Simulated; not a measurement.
# Zr2CCl2 MXene bilayer (AA) in a perpendicular field, part 2 of 2

Wanted: the out-of-plane response of the Zr2CCl2 MXene bilayer (AA). A positive field points along +c.

Plane-wave DFT, PBEsol-D3(BJ), built-in PAW (the session's first sound run).

So far. Step 11 (Field on, atoms free, field -0.1 V/Å): The dipole is -0.0871 e·Å. Step 12 (Response, atoms relaxed): The induced dipole is that of a conductor 16.02 Å thick.

## (13) With spin-orbit coupling, k-mesh 12×12×1

This step: plane-wave DFT, PBE, fully relativistic PAW with spin-orbit coupling.

Heavy atoms split their bands by spin-orbit coupling, so this run uses fully relativistic files and two-component states.

File input.yaml:

```yaml
crystal:
  lattice:
    - [3.3708426283, 0.0, 0.0]
    - [-1.6854213142, 2.9192353483, 0.0]
    - [0.0, 0.0, 32.6550934201]
  atoms:
    - { symbol: Cl, position: [0.3333333333, 0.6666666667, 0.2756078473] }
    - { symbol: Zr, position: [0.6666666667, 0.3333333333, 0.3298613268] }
    - { symbol: C, position: [0.0, 0.0, 0.3664370071] }
    - { symbol: Zr, position: [0.3333333333, 0.6666666667, 0.4030420169] }
    - { symbol: Cl, position: [0.6666666667, 0.3333333333, 0.456939888] }
    - { symbol: Cl, position: [0.3333333333, 0.6666666667, 0.543060112] }
    - { symbol: Zr, position: [0.6666666667, 0.3333333333, 0.5969579831] }
    - { symbol: C, position: [0.0, 0.0, 0.6335629929] }
    - { symbol: Zr, position: [0.3333333333, 0.6666666667, 0.6701386732] }
    - { symbol: Cl, position: [0.6666666667, 0.3333333333, 0.7243921527] }
kpoints:
  mp_grid: { grid: [12, 12, 1] }
  band_path: { path: [[0, 0, 0], [0.12, 0, 0]], npoints: 24 }
hamiltonian:
  xc: pbe
  pseudopotentials: { kind: paw_fr }
magnetization:
  noncollinear: true
  spin_orbit: true
scf:
  occupations: { method: fermi_dirac, width: 0.02585 }
  convergence: { dr2_threshold: 1.0e-09 }
efield:
  axis: 3
  dipole_correction: true
  ramp_position: 0.97
  ramp_width: 0.06
  amplitude: 0
output:
  write_potential: true
  write_density: true
  volumetric_format: npy
```

Started as:

```
$ dft run input.yaml --threads 4 --pin off --max-ram 12288MiB --backend cpu --events-out ev --progress --plain --runs-dir out
```

It took 2.2 min on 4 threads of Intel Xeon Platinum 8375C at 2.90GHz (Ice Lake), shared host; peak memory 3.4 GiB; 8.5 min of CPU time.

This step gave:

```yaml
energy_at_zero_smearing: -21573.5383 eV
work_function_upper_face: 4.201 eV
dipole_along_the_normal: 1.55e-7 e·Å
```

Electronic bands along the path, in eV, zero at the Fermi level:

```csv
point,band 81,band 82,band 83,band 84,band 85,band 86,band 87,band 88
Γ,0.03,0.03,0.04,0.04,0.06,0.06,0.06,0.06
halfway,-0.07,-0.07,-0.06,-0.06,0.13,0.13,0.14,0.14
end,-0.39,-0.39,-0.37,-0.37,0.36,0.36,0.37,0.37
```

The work function of the upper face is 4.20 eV.

## (14) With spin-orbit coupling, k-mesh 12×12×1, field 0.3 V/Å

The same in a field along the normal.

input.yaml: that of step 13 with these lines changed.

```diff
@@ -33,3 +33,3 @@
   ramp_width: 0.06
-  amplitude: 0
+  amplitude: 0.3
 output:
```

Wall time 2.3 min (4 threads); peak memory 3.4 GiB.

Numbers from this step:

| Item | Value |
| --- | --- |
| energy at zero smearing | -21573.5772 eV |
| dipole along the normal | 0.2590 e·Å |

The dipole is 0.259 e·Å.

## (15) Varying the input

This step: plane-wave DFT, PBEsol-D3(BJ), built-in PAW.

An input spoilt on purpose, to show how the run answers: it repeats the earlier run at 0.1 V/Å with efield.amplitude from 0.1 to 1.5, and scf.max_iter set to 60.

input.yaml, the sections that differ from step 14:

```yaml
kpoints:
  mp_grid: { grid: [18, 18, 1] }
  band_path:
    path: [[0, 0, 0], [0.5, 0, 0], [0.33333333, 0.33333333, 0], [0, 0, 0]]
    npoints: 16
hamiltonian:
  xc: pbesol
  dispersion: d3bj
scf:
  occupations: { method: fermi_dirac, width: 0.02585 }
  convergence: { dr2_threshold: 1.0e-10 }
  max_iter: 60
efield:
  axis: 3
  dipole_correction: true
  ramp_position: 0.97
  ramp_width: 0.06
  amplitude: 1.5
# crystal, output: as in step 14
# magnetization: removed
```

Elapsed: 33 s, on 4 threads; peak memory 1.1 GiB.

```csv
quantity,this run,earlier run,difference
dipole along the normal (e·Å),1.303,0.08652,1.2
```

The applied field differs between the two, so the dipoles differ in any case.

In so strong a field the program warns of density in the ramp of the sawtooth; these numbers are not the system's.

## (16) A changed input

This step: plane-wave DFT, PBEsol-D3(BJ), built-in PAW, but for the change named below.

Another changed input: it repeats the earlier run at 0.1 V/Å with hamiltonian.xc from pbesol to lda and scf.mixing.preconditioner to ldos.

input.yaml: that of step 15 with these lines changed.

```diff
@@ -22,3 +22,3 @@
 hamiltonian:
-  xc: pbesol
+  xc: lda
   dispersion: d3bj
@@ -27,3 +27,3 @@
   convergence: { dr2_threshold: 1.0e-10 }
-  max_iter: 60
+  mixing: { preconditioner: ldos }
 efield:
@@ -33,3 +33,3 @@
   ramp_width: 0.06
-  amplitude: 1.5
+  amplitude: 0.1
 output:
```

Run time: 32 s. Hardware: 4 threads; peak memory 1.1 GiB; 2.1 min of CPU time.

Numbers from this step:

- energy at zero smearing: -20991.3372 eV
- dipole along the normal: 0.08660 e·Å

The electronic bands at the labelled points (eV, zero at the Fermi level):

```csv
point,band 39,band 40,band 41,band 42,band 43,band 44,band 45,band 46
Γ,-2.68,-2.68,-0.04,-0.04,-0.03,-0.03,0.34,0.36
halfway,-2.98,-2.95,-1.42,-1.36,0.91,1.05,1.16,1.18
M,-2.80,-2.76,-2.35,-2.29,2.03,2.05,2.97,2.98
halfway,-3.06,-3.05,-1.17,-1.09,1.70,1.72,2.20,2.32
K,-3.08,-3.07,0.41,0.56,0.97,0.97,0.99,0.99
halfway,-3.29,-3.28,-0.84,-0.71,-0.08,-0.07,1.73,1.94
Γ,-2.68,-2.68,-0.04,-0.04,-0.03,-0.03,0.34,0.36
```

```csv
quantity,this run,earlier run,difference
dipole along the normal (e·Å),0.08660,0.08652,8.1e-5
```

The dipole moves by under 0.5 % or 5e-5 e·Å.

Of the bands kept, 4 cross the Fermi level on this path.

## (17) Results

| Item | Value |
| --- | --- |
| gap without field | none |
| work function, upper face | 4.16 eV |
| equivalent conductor thickness, atoms held | 15.9 Å |
| equivalent conductor thickness, atoms relaxed | 16.0 Å |

**Reading.** The induced dipole equals that of a perfect conductor 15.91 Å thick, while the outer atoms lie 14.66 Å apart. Letting the atoms follow the field adds 0.11 Å to the equivalent conductor thickness: the ionic part of the response. There is no gap over 0.03 eV, with or without the field. The main runs have no spin polarisation; a magnetic state could lie lower and would change these results. The field series itself is without spin-orbit coupling. The MXene's terminations sit over the metal atoms of its far layer; the site over carbon or nitrogen, which some compounds prefer, was not run. With this functional, D3(BJ) tends to leave the relaxed cell short of measured lattice constants, by some per cent.

[Logs are printed without paths, hosts, clocks, repeated set-up lines and the standing remarks that a program may print on its own settings, such as how far it seeks lower states.]

[Hosts, paths, dates, database ids (printed as entryN), source tags and the programs' standing remarks are cut or masked in the printed files.]

[Maps of the electrostatic potential energy from the program leave out the sawtooth potential of an applied field or a dipole correction, so their vacuum need not be flat; planar profiles and work functions include it.]
